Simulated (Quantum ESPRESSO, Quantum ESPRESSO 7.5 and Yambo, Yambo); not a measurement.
# A GW chain in Yambo: BiSCl (2H monolayer (Janus))

How does a plane-wave GW calculation on BiSCl (2H monolayer (Janus)) run from the first input to the gap?

Program: Quantum ESPRESSO 7.5 and Yambo 5.3.0. Level of theory: PBE and many-body steps on it, plane waves. Results are calculated unless marked as measured.

## Step 1: Set-up

The cell holds 3 atoms: 1 Bi, 1 S and 1 Cl. Its edges and angles: a = 3.927 Å, b = 3.927 Å, c = 15.000 Å, α = 90.0°, β = 90.0°, γ = 120.0°. Vacuum lies along c.

The structure was relaxed with PBE. The runs that relaxed it are not among those shown.

## Step 2: Ground state

This step: Quantum ESPRESSO 7.5; DFT, PBE with spin-orbit coupling, plane waves, norm-conserving pseudopotentials.

The ground-state density comes first.

pw.in reads:

```
&control
  calculation = 'scf'
  prefix = 'x'
  outdir = 'o'
  pseudo_dir = 'pseudo'
/
&system
  ibrav = 0
  nat = 3
  ntyp = 3
  ecutwfc = 76.0
  nbnd = 46
  force_symmorphic = .true.
  noncolin = .true.
  lspinorb = .true.
/
&electrons
  conv_thr = 1e-10
  electron_maxstep = 80
  mixing_beta = 0.5
/
ATOMIC_SPECIES
  Bi 208.98 Bi.upf
  S 32.06 S.upf
  Cl 35.45 Cl.upf
CELL_PARAMETERS angstrom
  3.9265584558 0.0000000000 0.0000000000
  -1.9632792279 3.4004993721 0.0000000000
  0.0000000000 0.0000000000 15.0000000000
ATOMIC_POSITIONS crystal
  Bi 0.3333333333 0.6666666667 0.5082827954
  S 0.6666666667 0.3333333333 0.6117326686
  Cl 0.6666666667 0.3333333333 0.3799845359
K_POINTS automatic
  9 9 1 0 0 0
```

Started as:

```
$ OMP_NUM_THREADS=1 mpirun -n 4 pw.x -nk 4 -in pw.in > pw.out
```

What it wrote:

```text
Program PWSCF v.7.5 starts

     This program is part of the open-source Quantum ESPRESSO suite
     for quantum simulation of materials; please cite
         "P. Giannozzi et al., J. Phys.:Condens. Matter 21 395502 (2009);
         "P. Giannozzi et al., J. Phys.:Condens. Matter 29 465901 (2017);
         "P. Giannozzi et al., J. Chem. Phys. 152 154105 (2020);
     in publications or presentations arising from this work. More details at
     Message from routine setup:
     using ibrav=0 with symmetry is DISCOURAGED, use correct ibrav instead

     G-vector sticks info

     bravais-lattice index     =            0
     lattice parameter (alat)  =       7.4201  a.u.
     unit-cell volume          =    1351.5827 (a.u.)^3
     number of atoms/cell      =            3
     number of atomic types    =            3
     number of electrons       =        36.00
     number of Kohn-Sham states=           46
     kinetic-energy cutoff     =      76.0000  Ry
     charge density cutoff     =     304.0000  Ry
     scf convergence threshold =      1.0E-10
     mixing beta               =       0.5000
     number of iterations used =            8  plain     mixing
     Exchange-correlation= PBE
                           (   1   4   3   4   0   0   0)
     Non magnetic calculation with spin-orbit

     celldm(1)=   7.420120  celldm(2)=   0.000000  celldm(3)=   0.000000
     celldm(4)=   0.000000  celldm(5)=   0.000000  celldm(6)=   0.000000

     crystal axes: (cart. coord. in units of alat)
               a(1) = (   1.000000   0.000000   0.000000 )
               a(2) = (  -0.500000   0.866025   0.000000 )
               a(3) = (   0.000000   0.000000   3.820139 )

     reciprocal axes: (cart. coord. in units 2 pi/alat)
               b(1) = (  1.000000  0.577350 -0.000000 )
               b(2) = (  0.000000  1.154701  0.000000 )
               b(3) = (  0.000000 -0.000000  0.261771 )
     Pseudo is Norm-conserving + core correction, Zval = 23.0
     Generated using ONCVPSP code by D. R. Hamann
     Using radial grid of 1562 points, 10 beta functions with:
     Pseudo is Norm-conserving + core correction, Zval =  6.0
     Generated using ONCVPSP code by D. R. Hamann
     Using radial grid of 1146 points, 10 beta functions with:
     Pseudo is Norm-conserving + core correction, Zval =  7.0
     Generated using ONCVPSP code by D. R. Hamann
     Using radial grid of 1028 points, 10 beta functions with:
     Bi               23.00   208.98000     Bi( 1.00)
     S                 6.00    32.06000     S ( 1.00)
     Cl                7.00    35.45000     Cl( 1.00)

      6 Sym. Ops. (no inversion) found

   Cartesian axes

     site n.     atom                  positions (alat units)
         1        Bi     tau(   1) = (  -0.0000000   0.5773503   1.9417110  )
         2        S      tau(   2) = (   0.5000000   0.2886751   2.3369040  )
         3        Cl     tau(   3) = (   0.5000000   0.2886751   1.4515938  )

     number of k points=    12
                       cart. coord. in units 2pi/alat
        k(    1) = (   0.0000000   0.0000000   0.0000000), wk =   0.0123457
        k(    2) = (   0.0000000   0.1283001   0.0000000), wk =   0.0740741
        k(    3) = (   0.0000000   0.2566001   0.0000000), wk =   0.0740741
        k(    4) = (   0.0000000   0.3849002   0.0000000), wk =   0.0740741
        k(    5) = (   0.0000000   0.5132002   0.0000000), wk =   0.0740741
        k(    6) = (   0.1111111   0.1924501   0.0000000), wk =   0.0740741
        k(    7) = (   0.1111111   0.3207501   0.0000000), wk =   0.1481481
        k(    8) = (   0.1111111   0.4490502   0.0000000), wk =   0.1481481
        k(    9) = (   0.1111111   0.5773503   0.0000000), wk =   0.0740741
        k(   10) = (   0.2222222   0.3849002   0.0000000), wk =   0.0740741
        k(   11) = (   0.2222222   0.5132002   0.0000000), wk =   0.1481481
        k(   12) = (   0.3333333   0.5773503   0.0000000), wk =   0.0246914

     Dense  grid:   121123 G-vectors     FFT dimensions: (  45,  45, 160)

     Initial potential from superposition of free atoms

     starting charge      35.9989, renormalised to      36.0000
     Starting wfcs are   42 randomized atomic wfcs +    4 random wfcs

     per-process dynamical memory:   224.7 Mb

     Self-consistent Calculation

     iteration #  1     ecut=    76.00 Ry     beta= 0.50

     Threshold (ethr) on eigenvalues was too large:
     Diagonalizing with lowered threshold

     total energy              =    -519.88173175 Ry
     estimated scf accuracy    <       0.26219988 Ry

     iteration #  2     ecut=    76.00 Ry     beta= 0.50

     total energy              =    -519.92472872 Ry
     estimated scf accuracy    <       0.23644279 Ry

     iteration #  3     ecut=    76.00 Ry     beta= 0.50

     total energy              =    -519.95999652 Ry
     estimated scf accuracy    <       0.13934915 Ry

     iteration #  4     ecut=    76.00 Ry     beta= 0.50

     total energy              =    -519.97739684 Ry
     estimated scf accuracy    <       0.00422366 Ry

     iteration #  5     ecut=    76.00 Ry     beta= 0.50

     total energy              =    -519.97799413 Ry
     estimated scf accuracy    <       0.00026090 Ry

     iteration #  6     ecut=    76.00 Ry     beta= 0.50

     total energy              =    -519.97802216 Ry
     estimated scf accuracy    <       0.00001919 Ry

     iteration #  7     ecut=    76.00 Ry     beta= 0.50

     total energy              =    -519.97802450 Ry
     estimated scf accuracy    <       0.00000089 Ry

     iteration #  8     ecut=    76.00 Ry     beta= 0.50

     total energy              =    -519.97802478 Ry
     estimated scf accuracy    <       0.00000007 Ry

     iteration #  9     ecut=    76.00 Ry     beta= 0.50

     total energy              =    -519.97802480 Ry
     estimated scf accuracy    <       0.00000001 Ry

     iteration # 10     ecut=    76.00 Ry     beta= 0.50

     total energy              =    -519.97802480 Ry
     estimated scf accuracy    <          1.3E-09 Ry

     iteration # 11     ecut=    76.00 Ry     beta= 0.50

     End of self-consistent calculation

          k = 0.0000 0.0000 0.0000 ( 15145 PWs)   bands (ev):

  -153.9380-153.9380-110.5265-110.5265 -85.9034 -85.9034 -85.8832 -85.8832
   -25.5444 -25.5444 -25.5006 -25.5006 -22.5793 -22.5793 -22.5183 -22.5183
   -22.5170 -22.5170 -15.7449 -15.7449 -14.3054 -14.3054  -9.8383  -9.8383
    -3.5581  -3.5581  -3.0598  -3.0598  -2.8922  -2.8922  -2.4671  -2.4671
    -2.2693  -2.2693  -2.1996  -2.1996  -0.0082  -0.0082   1.7937   1.7937
     2.4963   2.4963   4.6786   4.6786   5.3385   5.3385

          k = 0.0000 0.1283 0.0000 ( 15136 PWs)   bands (ev):

  -153.9380-153.9380-110.5265-110.5265 -85.9034 -85.9034 -85.8832 -85.8832
   -25.5433 -25.5433 -25.5012 -25.5000 -22.5772 -22.5767 -22.5209 -22.5204
   -22.5161 -22.5148 -15.6758 -15.6733 -14.2278 -14.2162  -9.9125  -9.9048
    -4.0446  -3.6775  -3.5300  -3.1739  -3.0856  -3.0432  -2.6765  -2.6477
    -2.4171  -2.4104  -1.9399  -1.8896   0.1530   0.2302   1.8530   1.9535
     2.3907   2.4234   4.8372   4.8419   5.4529   5.4639

          k = 0.0000 0.2566 0.0000 ( 15128 PWs)   bands (ev):

  -153.9380-153.9380-110.5265-110.5265 -85.9035 -85.9035 -85.8832 -85.8832
   -25.5404 -25.5404 -25.5017 -25.4998 -22.5726 -22.5712 -22.5255 -22.5248
   -22.5126 -22.5112 -15.4952 -15.4900 -13.9845 -13.9619 -10.1597 -10.1495
    -4.8141  -4.4574  -3.9518  -3.7237  -3.4138  -3.4021  -2.7749  -2.7461
    -2.5588  -2.5499  -1.9225  -1.8687   0.2454   0.4505   1.7825   2.1175
     2.7148   2.7504   5.1451   5.1475   5.7879   5.7925

          k = 0.0000 0.3849 0.0000 ( 15116 PWs)   bands (ev):

     [... further k-points ...]

     highest occupied, lowest unoccupied level (ev):    -1.7653   -0.0082

!    total energy              =    -519.97802480 Ry
     estimated scf accuracy    <          8.5E-11 Ry

     The total energy is the sum of the following terms:
     one-electron contribution =   -1166.27552107 Ry
     hartree contribution      =     569.85536559 Ry
     xc contribution           =     -86.72206098 Ry
     ewald contribution        =     163.16419165 Ry

     convergence has been achieved in  11 iterations

     XML data file, charge density, pseudopotentials, collected wavefunctions

=------------------------------------------------------------------------------=
   JOB DONE.
=------------------------------------------------------------------------------=
```

It took 89 s on 4 MPI ranks of Arm Neoverse V2, shared host; peak memory 1.5 GiB.

Numbers from this step:

| Property | Result |
| --- | --- |
| total energy | -7074.6614 eV |
| gap | 1.757 eV |
| k of the valence top | 0.1111, 0.1111, 0 |
| k of the conduction bottom | 0, 0, 0 |
| least direct gap | 2.032 eV |

The gap is indirect, with the least direct gap 0.28 eV higher.

## Step 3: Bands along the symmetry lines

The cheap functional maps the bands first; the places of the edges decide which points the dearer methods must see.

pw.in reads:

```
&control
  calculation = 'bands'
  prefix = 'x'
  outdir = 'o'
  pseudo_dir = 'pseudo'
/
&system
  ibrav = 0
  nat = 3
  ntyp = 3
  ecutwfc = 76.0
  nbnd = 48
  force_symmorphic = .true.
  noncolin = .true.
  lspinorb = .true.
/
&electrons
  conv_thr = 1e-9
  electron_maxstep = 80
  diago_full_acc = .true.
  diago_thr_init = 5e-6
/
ATOMIC_SPECIES
  Bi 208.98 Bi.upf
  S 32.06 S.upf
  Cl 35.45 Cl.upf
CELL_PARAMETERS angstrom
  3.9265584558 0.0000000000 0.0000000000
  -1.9632792279 3.4004993721 0.0000000000
  0.0000000000 0.0000000000 15.0000000000
ATOMIC_POSITIONS crystal
  Bi 0.3333333333 0.6666666667 0.5082827954
  S 0.6666666667 0.3333333333 0.6117326686
  Cl 0.6666666667 0.3333333333 0.3799845359
K_POINTS crystal
  25
  0.00000000 0.00000000 0.00000000 1
  0.06250000 0.00000000 0.00000000 1
  0.12500000 0.00000000 0.00000000 1
  0.18750000 0.00000000 0.00000000 1
  0.25000000 0.00000000 0.00000000 1
  0.31250000 0.00000000 0.00000000 1
  0.37500000 0.00000000 0.00000000 1
  0.43750000 0.00000000 0.00000000 1
  0.50000000 0.00000000 0.00000000 1
  0.47916667 0.04166667 0.00000000 1
  0.45833333 0.08333333 0.00000000 1
  0.43750000 0.12500000 0.00000000 1
  0.41666666 0.16666666 0.00000000 1
  0.39583333 0.20833333 0.00000000 1
  0.37500000 0.25000000 0.00000000 1
  0.35416666 0.29166666 0.00000000 1
  0.33333333 0.33333333 0.00000000 1
  0.29166666 0.29166666 0.00000000 1
  0.25000000 0.25000000 0.00000000 1
  0.20833333 0.20833333 0.00000000 1
  0.16666666 0.16666666 0.00000000 1
  0.12500000 0.12500000 0.00000000 1
  0.08333333 0.08333333 0.00000000 1
  0.04166667 0.04166667 0.00000000 1
  0.00000000 0.00000000 0.00000000 1
```

What it wrote:

```text
[banner, memory and clock lines left out]
Program PWSCF v.7.5 starts

     Atomic positions and unit cell read from directory:
     o/x.save/

     Message from routine setup:
     using ibrav=0 with symmetry is DISCOURAGED, use correct ibrav instead

     G-vector sticks info

     bravais-lattice index     =            0
     lattice parameter (alat)  =       7.4201  a.u.
     unit-cell volume          =    1351.5827 (a.u.)^3
     number of atoms/cell      =            3
     number of atomic types    =            3
     number of electrons       =        36.00
     number of Kohn-Sham states=           48
     kinetic-energy cutoff     =      76.0000  Ry
     charge density cutoff     =     304.0000  Ry
     Exchange-correlation= PBE
                           (   1   4   3   4   0   0   0)
     Non magnetic calculation with spin-orbit

     celldm(1)=   7.420120  celldm(2)=   0.000000  celldm(3)=   0.000000
     celldm(4)=   0.000000  celldm(5)=   0.000000  celldm(6)=   0.000000

     crystal axes: (cart. coord. in units of alat)
               a(1) = (   1.000000   0.000000   0.000000 )
               a(2) = (  -0.500000   0.866025   0.000000 )
               a(3) = (   0.000000   0.000000   3.820139 )

     reciprocal axes: (cart. coord. in units 2 pi/alat)
               b(1) = (  1.000000  0.577350 -0.000000 )
               b(2) = (  0.000000  1.154701  0.000000 )
               b(3) = (  0.000000 -0.000000  0.261771 )
     Pseudo is Norm-conserving + core correction, Zval = 23.0
     Generated using ONCVPSP code by D. R. Hamann
     Using radial grid of 1562 points, 10 beta functions with:
     Pseudo is Norm-conserving + core correction, Zval =  6.0
     Generated using ONCVPSP code by D. R. Hamann
     Using radial grid of 1146 points, 10 beta functions with:
     Pseudo is Norm-conserving + core correction, Zval =  7.0
     Generated using ONCVPSP code by D. R. Hamann
     Using radial grid of 1028 points, 10 beta functions with:
     Bi               23.00   208.98000     Bi( 1.00)
     S                 6.00    32.06000     S ( 1.00)
     Cl                7.00    35.45000     Cl( 1.00)

      6 Sym. Ops. (no inversion) found

   Cartesian axes

     site n.     atom                  positions (alat units)
         1        Bi     tau(   1) = (  -0.0000000   0.5773503   1.9417110  )
         2        S      tau(   2) = (   0.5000000   0.2886751   2.3369040  )
         3        Cl     tau(   3) = (   0.5000000   0.2886751   1.4515938  )

     number of k points=    25
                       cart. coord. in units 2pi/alat
        k(    1) = (   0.0000000   0.0000000   0.0000000), wk =   0.0400000
        k(    2) = (   0.0625000   0.0360844   0.0000000), wk =   0.0400000
        k(    3) = (   0.1250000   0.0721688   0.0000000), wk =   0.0400000
[...]
[... 13 further rows ...]
        k(   24) = (   0.0416667   0.0721688   0.0000000), wk =   0.0400000
        k(   25) = (   0.0000000   0.0000000   0.0000000), wk =   0.0400000

     Dense  grid:   121123 G-vectors     FFT dimensions: (  45,  45, 160)

     The potential is recalculated from file :
     o/x.save/charge-density

     Starting wfcs are   42 randomized atomic wfcs +    6 random wfcs

     Band Structure Calculation

     End of band structure calculation

          k = 0.0000 0.0000 0.0000 ( 15145 PWs)   bands (ev):

  -153.9380-153.9380-110.5265-110.5265 -85.9034 -85.9034 -85.8832 -85.8832
   -25.5445 -25.5445 -25.5006 -25.5006 -22.5793 -22.5793 -22.5184 -22.5184
   -22.5170 -22.5170 -15.7449 -15.7449 -14.3055 -14.3055  -9.8383  -9.8383
    -3.5581  -3.5581  -3.0598  -3.0598  -2.8922  -2.8922  -2.4671  -2.4671
[...]
k = 0.0625 0.0361 0.0000 ( 15147 PWs)   bands (ev):

  -153.9380-153.9380-110.5265-110.5265 -85.9034 -85.9034 -85.8832 -85.8832
[...]
k = 0.1250 0.0722 0.0000 ( 15152 PWs)   bands (ev):

  -153.9380-153.9380-110.5265-110.5265 -85.9035 -85.9035 -85.8832 -85.8832
[...]
k = 0.0417 0.0722 0.0000 ( 15139 PWs)   bands (ev):

  -153.9380-153.9380-110.5265-110.5265 -85.9034 -85.9034 -85.8832 -85.8832
[...]
k = 0.0000 0.0000 0.0000 ( 15145 PWs)   bands (ev):

  -153.9380-153.9380-110.5265-110.5265 -85.9034 -85.9034 -85.8832 -85.8832
[...]
-2.2694  -2.2694  -2.1997  -2.1997  -0.0083  -0.0083   1.7937   1.7937
     2.4963   2.4963   4.6785   4.6785   5.3385   5.3385   6.1427   6.1428

     XML data file, pseudopotentials, collected wavefunctions
```

The job ended after 66 s (4 MPI ranks; peak memory 1 GiB; 4.4 min of CPU time).

This step gave:

```
gap                        : 1.749 eV
k of the valence top       : 0.125, 0.125, 0
k of the conduction bottom : 0, 0, 0
least direct gap           : 2.013 eV
```

The gap is 1.749 eV, −0.008 eV from the run before at this level.

Electronic bands along the path, in eV, zero at the top of the highest filled band:

```csv
point,band 33,band 34,band 35,band 36,band 37,band 38,band 39,band 40
Γ,-0.51,-0.51,-0.44,-0.44,1.75,1.75,3.55,3.55
halfway,-0.83,-0.83,-0.23,-0.16,1.99,2.24,3.54,3.89
M,-0.92,-0.92,-0.56,-0.56,2.06,2.06,3.61,3.61
halfway,-0.71,-0.67,-0.46,-0.39,2.13,2.60,3.25,4.29
K,-0.63,-0.58,-0.38,-0.32,1.99,2.73,3.35,4.83
halfway,-0.89,-0.86,-0.10,-0.04,2.24,2.44,3.43,3.94
Γ,-0.51,-0.51,-0.44,-0.44,1.75,1.75,3.55,3.55
```

(Continued in part 2 of 3.)

[Paths, hosts, dates, memory and timing lines, banners, echoed tables and standing remarks are left out of the program output.]

[Logs are printed without paths, hosts, clocks, repeated set-up lines and the standing remarks that a program may print on its own settings, such as how far it seeks lower states.]

[Runs of the session that timed out or met a known fault of the program may be left out.]

[Hosts, paths, dates, database ids (printed as entryN), source tags and the programs' standing remarks are cut or masked in the printed files.]
